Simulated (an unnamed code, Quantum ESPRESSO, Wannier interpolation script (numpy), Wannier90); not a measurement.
# 2H NiCl2 monolayer in the unnamed code and in Quantum ESPRESSO with Wannier90, part 2 of 2

The same cell of 2H NiCl2 monolayer goes through two programs. Which numbers are robust?

unnamed code, and Quantum ESPRESSO with Wannier90; PBE with U = 3 eV on Ni, plane waves, spinors with spin–orbit coupling; Wannier interpolation.

So far. Step 7 (Interpolation on dense meshes): On the meshes from coarse to fine the spin Hall component z:xy at 100 K reads -0.002, -0.002 and -0.002 (hbar/e) e²/h. The value is small.

**8. The state with spin–orbit coupling, Quantum ESPRESSO**

Level of this step: PBE+U plane-wave DFT on spinors with spin-orbit coupling, PseudoDojo norm-conserving fully relativistic potentials (Quantum ESPRESSO).

The second program starts from the same cell and the same pattern of moments (typed as fractions of the valence charge, somewhat larger).

Starting order: parallel moments, majority spin along (0.00, 0.00, 1.00).

The input, scf.in:

```
&control
  calculation = 'scf', prefix = 'w', outdir = './tmp', pseudo_dir = './pseudo'
/
&system
  ibrav = 0, nat = 3, ntyp = 2
  ecutwfc = 83
  occupations = 'smearing', smearing = 'fd', degauss = 0.003675
  nbnd = 39
  noncolin = .true., lspinorb = .true.
  starting_magnetization(1) = 0.167, angle1(1) = 0.0000, angle2(1) = 0.0000
/
&electrons
  conv_thr = 1e-09, mixing_beta = 0.4, mixing_mode = 'plain', electron_maxstep = 100
/
CELL_PARAMETERS angstrom
 3.38767017 -0.00000000 0.00000000
 -1.69383509 2.93380843 0.00000000
 0.00000000 0.00000000 15.93000000
ATOMIC_SPECIES
 Ni 1.0 Ni.upf
 Cl 1.0 Cl.upf
ATOMIC_POSITIONS crystal
 Ni 0.00000000 -0.00000000 0.50000000
 Cl 0.33333333 0.66666667 0.59432613
 Cl 0.33333333 0.66666667 0.40567387
K_POINTS automatic
 7 7 1 0 0 0
HUBBARD ortho-atomic
 U Ni-3d 3.0
```

Run with:

```console
OMP_NUM_THREADS=1 mpirun -n 4 pw.x -nk 4 -in scf.in > scf.out
```

Output:

```text
[excerpt: banner, timings and solver notes left out]
Program PWSCF v.7.5 starts
     bravais-lattice index     =            0
     lattice parameter (alat)  =       6.4018  a.u.
     unit-cell volume          =    1068.4280 (a.u.)^3
     number of atoms/cell      =            3
     number of atomic types    =            2
     number of electrons       =        32.00
     number of Kohn-Sham states=           39
[...]
Note: The following floating-point exceptions are signalling: IEEE_UNDERFLOW_FLAG
Note: The following floating-point exceptions are signalling: IEEE_UNDERFLOW_FLAG
Note: The following floating-point exceptions are signalling: IEEE_UNDERFLOW_FLAG
Note: The following floating-point exceptions are signalling: IEEE_UNDERFLOW_FLAG
Note: The following floating-point exceptions are signalling: IEEE_UNDERFLOW_FLAG
Note: The following floating-point exceptions are signalling: IEEE_UNDERFLOW_FLAG
[key lines of the parts left out:]
total magnetization       =    -0.00    -0.00     1.99 Bohr mag/cell
!    total energy              =    -401.14815603 Ry
the Fermi energy is    -1.8483 ev
convergence has been achieved in  60 iterations
```

This step gave:

```yaml
fermi_energy: -1.848 eV
magnetization: 0, 0, 1.99 μB
absolute_magnetization: 2.07 μB
```

The run ends ferromagnetic, in the typed pattern.

**9. States on the Wannier mesh**

This interface needs every point of a uniform mesh, without symmetry, and many empty states for the outer window.

The input, nscf.in:

```
&control
  calculation = 'nscf', prefix = 'w', outdir = './tmp', pseudo_dir = './pseudo', verbosity = 'low'
/
&system
  ibrav = 0, nat = 3, ntyp = 2
  ecutwfc = 83
  occupations = 'smearing', smearing = 'fd', degauss = 0.003675
  nbnd = 102
  noncolin = .true., lspinorb = .true.
  starting_magnetization(1) = 0.167, angle1(1) = 0.0000, angle2(1) = 0.0000
  nosym = .true., noinv = .true.
/
&electrons
  conv_thr = 1e-09, mixing_beta = 0.4, mixing_mode = 'plain', electron_maxstep = 100, diago_full_acc = .true.
/
CELL_PARAMETERS angstrom
 3.38767017 -0.00000000 0.00000000
 -1.69383509 2.93380843 0.00000000
 0.00000000 0.00000000 15.93000000
ATOMIC_SPECIES
 Ni 1.0 Ni.upf
 Cl 1.0 Cl.upf
ATOMIC_POSITIONS crystal
 Ni 0.00000000 -0.00000000 0.50000000
 Cl 0.33333333 0.66666667 0.59432613
 Cl 0.33333333 0.66666667 0.40567387
K_POINTS crystal
25
 0.0000000000 0.0000000000 0.0000000000 0.04000000
 0.0000000000 0.2000000000 0.0000000000 0.04000000
 0.0000000000 0.4000000000 0.0000000000 0.04000000
 ... (the rest of the uniform mesh)
HUBBARD ortho-atomic
 U Ni-3d 3.0
```

Run with:

```console
OMP_NUM_THREADS=1 mpirun -n 4 pw.x -nk 4 -in nscf.in > nscf.out
```

Output:

```text
[excerpt: banner, timings and solver notes left out]
[banner, memory and clock lines left out]
     bravais-lattice index     =            0
     lattice parameter (alat)  =       6.4018  a.u.
     unit-cell volume          =    1068.4280 (a.u.)^3
     number of atoms/cell      =            3
     number of atomic types    =            2
     number of electrons       =        32.00
     number of Kohn-Sham states=          102
     kinetic-energy cutoff     =      83.0000  Ry
     charge density cutoff     =     332.0000  Ry
[...]
Hubbard U routines
Note: The following floating-point exceptions are signalling: IEEE_UNDERFLOW_FLAG
Note: The following floating-point exceptions are signalling: IEEE_UNDERFLOW_FLAG
Note: The following floating-point exceptions are signalling: IEEE_UNDERFLOW_FLAG
Note: The following floating-point exceptions are signalling: IEEE_UNDERFLOW_FLAG
Note: The following floating-point exceptions are signalling: IEEE_UNDERFLOW_FLAG
Note: The following floating-point exceptions are signalling: IEEE_UNDERFLOW_FLAG
Note: The following floating-point exceptions are signalling: IEEE_UNDERFLOW_FLAG
[key lines of the parts left out:]
the Fermi energy is    -1.8221 ev
```

**10. The interface to Wannier90**

Overlaps between neighbouring points give spreads and the position operator; the spin matrices serve the spin current.

The input, pw2wan.in:

```
&inputpp
  outdir = './tmp', prefix = 'w', seedname = 'w'
  write_mmn = .true., write_amn = .true., write_spn = .true., spn_formatted = .true.
/
```

Run with:

```console
OMP_NUM_THREADS=1 mpirun -n 4 pw2wannier90.x -in pw2wan.in > pw2wannier90.out
```

Output:

```text
[excerpt: banner, timings and solver notes left out]
[banner, memory and clock lines left out]
     Reading nscf_save data
     ./tmp/w.save/
     IMPORTANT: XC functional enforced from input :
     Exchange-correlation= PBE
                           (   1   4   3   4   0   0   0)
     Any further DFT definition will be discarded
     Please, verify this is what you really want
     Reading collected, re-writing distributed wavefunctions
      Spin CASE ( non-collinear )
  Wannier mode is: standalone
  -----------------
  *** Reading nnkp
  -----------------
[...]
0.000000    0.000000    2.351173  2  1  1    1.000000
[... cut ...]
  *** Compute  A projections
  Number of local k points =       25
  AMN calculated
  ---------------
  *** Compute  M
  ---------------
  Number of local k points =       25
  MMN calculated
  ------------------
  *** Compute  Spin
  ------------------
  Number of local k points =       25
  SPIN calculated
  *** Orbital terms are not computed
  *** SHC terms are not computed
  ----------------
  *** Write bands
  ----------------
  *** Plot info is not printed
  *** Parity info is not printed
  ------------
  *** Stop pp
  ------------
     Internal routines:
     Internal routines:
```

**11. Wannier90**

The subspace is chosen for smoothness across the zone with the frozen states kept; with no localisation steps the functions are the projections of the trial orbitals on that subspace.

The input, w.win:

```
num_wann = 28
num_bands = 94
exclude_bands = 1-8
dis_win_max = 19.95
dis_froz_max = 1.7
dis_num_iter = 40
dis_conv_tol = 1e-7
dis_mix_ratio = 0.8
num_iter = 0
conv_tol = 1e-6
conv_window = 4
num_print_cycles = 50
guiding_centres = true
spinors = true
spn_formatted = true
write_u_matrices = true
begin projections
f=0.000000,-0.000000,0.500000:s;d
f=0.333333,0.666667,0.594326:s;p
f=0.333333,0.666667,0.405674:s;p
end projections
begin unit_cell_cart
ang
 3.38767017 -0.00000000 0.00000000
 -1.69383509 2.93380843 0.00000000
 0.00000000 0.00000000 15.93000000
end unit_cell_cart
begin atoms_frac
Ni 0.00000000 -0.00000000 0.50000000
Cl 0.33333333 0.66666667 0.59432613
Cl 0.33333333 0.66666667 0.40567387
end atoms_frac
mp_grid = 5 5 1
begin kpoints
 0.0000000000 0.0000000000 0.0000000000
 0.0000000000 0.2000000000 0.0000000000
 0.0000000000 0.4000000000 0.0000000000
 ... (the rest of the uniform mesh)
end kpoints
```

Run with:

```console
OMP_NUM_THREADS=1 mpirun -n 4 wannier90.x w > wannier90.out
```

Output:

```text
[excerpt: banners, tables of k-points and intermediate centres left out]
                                    SYSTEM
                                    ------
                              Lattice Vectors (Ang)
                    a_1     3.387670  -0.000000   0.000000
                    a_2    -1.693835   2.933808   0.000000
                    a_3     0.000000   0.000000  15.930000
                   Unit Cell Volume:     158.32469  (Ang^3)
                        Reciprocal-Space Vectors (Ang^-1)
                    b_1     1.854722   1.070824  -0.000000
[...]
 All done: wannier90 exiting
```

Read from the output:

- gauge-invariant spread: 19.77 Å²
- diagonal spread: 0.009573 Å²
- off-diagonal spread: 7.388 Å²
- total spread: 27.17 Å²

Interpolated by postw90 (geninterp) along a path through the zone, the model misses the run's bands near the Fermi energy by 3.5 meV r.m.s. (13 meV at most).

**12. Interpolation on dense meshes**

The same sums are made on Wannier90's model.

A script takes Wannier90's subspace and gauge as they are, with no iterations of its own, and reads the exact spin matrices. Pairs of states closer than 0.02 eV are damped in the spin and orbital sums (the key broadening serves the optics alone). Meshes are rounded to multiples of the Wannier mesh, and the results are averaged over the point group, which imposes its zeros and equalities. The cell holds 15.9 Å along the normal, vacuum included. Logs give S/cm of that cell; tables and results give the sheet's conductance, and components with a current or field along the normal have no meaning. The axis is that of the majority spin, which the programs print as a positive magnetization.

The input, berry.in:

```
seed = w
model = wannier90
reduce_mesh = true
fermi_energy = -1.81864
temperature = 100
threads = 4
moments = -0.000 -0.000 1.535  -0.000 0.000 0.190  0.000 -0.000 0.190
meshes = 55 55 1  120 120 1  180 180 1
outer_window = -17.79 19.95
frozen_window = -17.79 1.7
broadening = 0.1
plane = -0.5 -0.5 -0.0  1 0 0  0 1 0
plane_points = 61
```

Run with:

```console
python berry.py berry.in
```

Output:

```text
Wannier interpolation of Berry-phase quantities

 bands 94, functions 28, k-points 25 (5 5 1), neighbours 8
 states in the outer window: 76 to 92; frozen: 26 to 26
 subspace: Omega_I = 19.7681 A^2 [...]; least singular value of the projections 4.84e-01; [...]; share on the trial orbitals 0.9803
 total spread 27.1656 A^2
   n      centre (A)                     spread (A^2)
   1    0.0000    0.0000    7.9650     1.7336
   2    0.0000    0.0000    7.9650     1.8121
   3    0.0000    0.0000    7.9650     0.4619
   4    0.0000    0.0000    7.9650     0.4829
   5    0.0000   -0.0035    7.9650     0.4411
   6    0.0000   -0.0034    7.9650     0.5022
[...]
sums are averaged over 12 operations of the point group (6 with time reversal)
 model ready after 1 s

 anomalous Hall conductivity at the Fermi level (S/cm)
   mesh            T = 0: yz          zx          xy    |  T: yz          zx          xy       seconds   points summed
   55   55    1          0.0         0.0         0.0  |         0.0         0.0         0.0       1.2      3025
  120  120    1          0.0         0.0         0.0  |         0.0         0.0         0.0       1.1      2725
  180  180    1          0.0         0.0         0.0  |         0.0         0.0         0.0       2.2      5875
 mesh 55 55 1: spin Hall z:xy x:yz y:zx      -0.2      -2.2      -1.8; orbital      -4.2     -29.6     -36.0; Nernst   0.000   0.000   0.000
 mesh 120 120 1: spin Hall z:xy x:yz y:zx      -0.2      -2.2      -1.8; orbital      -4.2     -29.6     -36.0; Nernst   0.000   0.000   0.000
 mesh 180 180 1: spin Hall z:xy x:yz y:zx      -0.2      -2.2      -1.8; orbital      -4.2     -29.6     -36.0; Nernst   0.000   0.000   0.000
 largest part removed by the averaging on the shifted mesh 55 55 1 (noise of model and mesh): ahc 0, shc 0, ohc 0

 at the Fermi level, T = 100 K: states below 24.000, density of states 0.000 /eV a cell
[...]
plasma energies xx yy zz (eV):    0.000    0.000    0.000
 spin moment of the model (muB):    0.000    0.000    1.989
 orbital moment about the atoms (muB):   0.0000   0.0000   0.0288
 spin Hall conductivity ((hbar/e) S/cm); rows current, columns field
   x         0.0        0.0        0.0
             0.0        0.0       -2.2
             0.0        1.8        0.0
   y         0.0        0.0        2.2
             0.0        0.0        0.0
            -1.8        0.0        0.0
   z         0.0       -0.2        0.0
             0.2        0.0        0.0
             0.0        0.0        0.0
 orbital (atom-centred) Hall conductivity ((hbar/e) S/cm); rows current, columns field
   x         0.0        0.0        0.0
             0.0        0.0      -29.6
             0.0       36.0        0.0
   y         0.0        0.0       29.6
             0.0        0.0        0.0
           -36.0        0.0        0.0
   z         0.0       -4.2        0.0
             4.2        0.0        0.0
             0.0        0.0        0.0
[...]
curvature map on 61 x 61 points: largest |Omega| x y z (A^2)        0.0        0.0        0.7

 done after 7 s
```

Elapsed: 7.4 s, on 4 threads; peak memory 0.2 GiB; 20 s of CPU time.

The model follows the run's bands within 2.01 eV of the Fermi energy to 3.5 meV r.m.s. and 13 meV at worst, inside the 50 and 400 meV that were set as limits.

On the meshes from coarse to fine the Hall conductance at 100 K reads 0.000, 0.000 and 0.000 e²/h. The value is small.

On the meshes from coarse to fine the spin Hall component z:xy at 100 K reads -0.001, -0.001 and -0.001 (hbar/e) e²/h. The value is small.

**13. Side by side**

Potentials: norm-conserving in the unnamed code, norm-conserving in Quantum ESPRESSO (the same PseudoDojo files). Cutoffs 1070 and 1129.3 eV, self-consistent meshes 7×7×1 and 7×7×1, smearing 0.05 and 0.05 eV. U acts on each program's own orbitals.

| quantity | unnamed code | Quantum ESPRESSO |
| --- | --- | --- |
| Hall conductivity, xy (e²/h) | 0 | 0 |
| Nernst conductivity, xy (nA/K) | 0 | 0 |
| spin Hall conductivity ((hbar/e) e²/h) | -0.002 | -0.001 |
| miss along the path near the Fermi energy, r.m.s. (eV) | 0.003606 | 0.0035 |

The runs together. The anomalous Hall conductivity by shift of the Fermi energy, zero at the neutral filling:

| shift of the Fermi energy (eV) | unnamed code (e²/h) | Quantum ESPRESSO (e²/h) |
| --- | --- | --- |
| -1.50 | 0.023 | 0.516 |
| -1.40 | -0.262 | -0.286 |
| -1.35 | -0.451 | -0.484 |
| -1.25 | -1.17 | -1.52 |
| -1.20 | -0.868 | -0.535 |
| -1.10 | -0.889 | -1.35 |
| -1.00 | -0.221 | -0.023 |
| -0.95 | 0.044 | 0.04 |
| -0.85 | 0.035 | 0.03 |
| -0.75 | 0.024 | 0.023 |
| -0.70 | 0.019 | 0.021 |
| -0.60 | 0.015 | 0.027 |
| -0.55 | 0.03 | 0.069 |
| -0.45 | 0 | 0 |
| -0.35 | 0 | 0 |
| -0.30 | 0 | 0 |
| -0.20 | 0 | 0 |
| -0.10 | 0 | 0 |
| -0.05 | 0 | 0 |
| 0.00 | 0 | 0 |
| 0.05 | 0 | 0 |
| 0.10 | 0 | 0 |
| 0.20 | 0 | 0 |
| 0.30 | 0 | 0 |
| 0.35 | 0 | 0 |
| 0.45 | 0 | 0 |
| 0.55 | -0.037 | -0.009 |
| 0.60 | 0.326 | 0.642 |
| 0.70 | 1.12 | 1.11 |
| 0.75 | 0.777 | 0.693 |
| 0.85 | 0.542 | 0.553 |
| 0.95 | 0.54 | 0.517 |
| 1.00 | 0.431 | 0.546 |
| 1.10 | 0.333 | 0.291 |
| 1.20 | 0 | 0 |
| 1.25 | 0 | 0 |
| 1.35 | 0 | 0 |
| 1.40 | 0 | 0 |
| 1.50 | 0 | 0 |

**14. Summary of results**

```yaml
hall_conductivity_xy_dft: 0 e²/h
hall_conductivity_xy_quantum_espresso: 0 e²/h
spin_hall_conductivity_dft: -0.002 (hbar/e) e²/h
spin_hall_conductivity_quantum_espresso: -0.001 (hbar/e) e²/h
direct_gap_between_filled_and_empty_bands: open
chern_numbers_of_the_planes: 0
```

At the Fermi energy the Hall values are small in both programs, 0 and 0. All planes carry Chern number 0, so the filled bands give no quantised Hall current. At the Fermi energy the spin Hall values are small in both programs, -0.002 and -0.001. The zeros of the two scans lie at different places in the gap, so features outside it appear shifted against each other. Both models are summed by one script on like meshes, so this tests the states and the Wannier functions, not the sum. The spin operators differ too: projected for the unnamed code, exact for Quantum ESPRESSO. The self-consistent runs give net moments of 1.98 and 1.99 μB a cell. In the results only the spin Hall component with the spin along the moments is given; where spin–orbit splittings are small, it also hangs on the damping of close pairs (0.02 eV here). Only the intrinsic part is computed; wherever there are carriers, scattering adds side-jump and skew parts of either sign. The typed magnetic state was kept; it was not shown to be the lowest, and a real sample may order otherwise.

[Logs and program files are shortened in this print: banners, set-up blocks, solver, clock and traceback lines can be left out without a mark of their own.]

[Logs are printed without paths, hosts, clocks, repeated set-up lines and the standing remarks that a program may print on its own settings, such as how far it seeks lower states.]

[Hosts, paths, dates, database ids (printed as entryN), source tags and the programs' standing remarks are cut or masked in the printed files.]

[Where a cell is said to come from a database of computed structures, the database is the Materials Project.]

[Lattice constants of own cells that a recipe calls measured were typed without a cited source.]
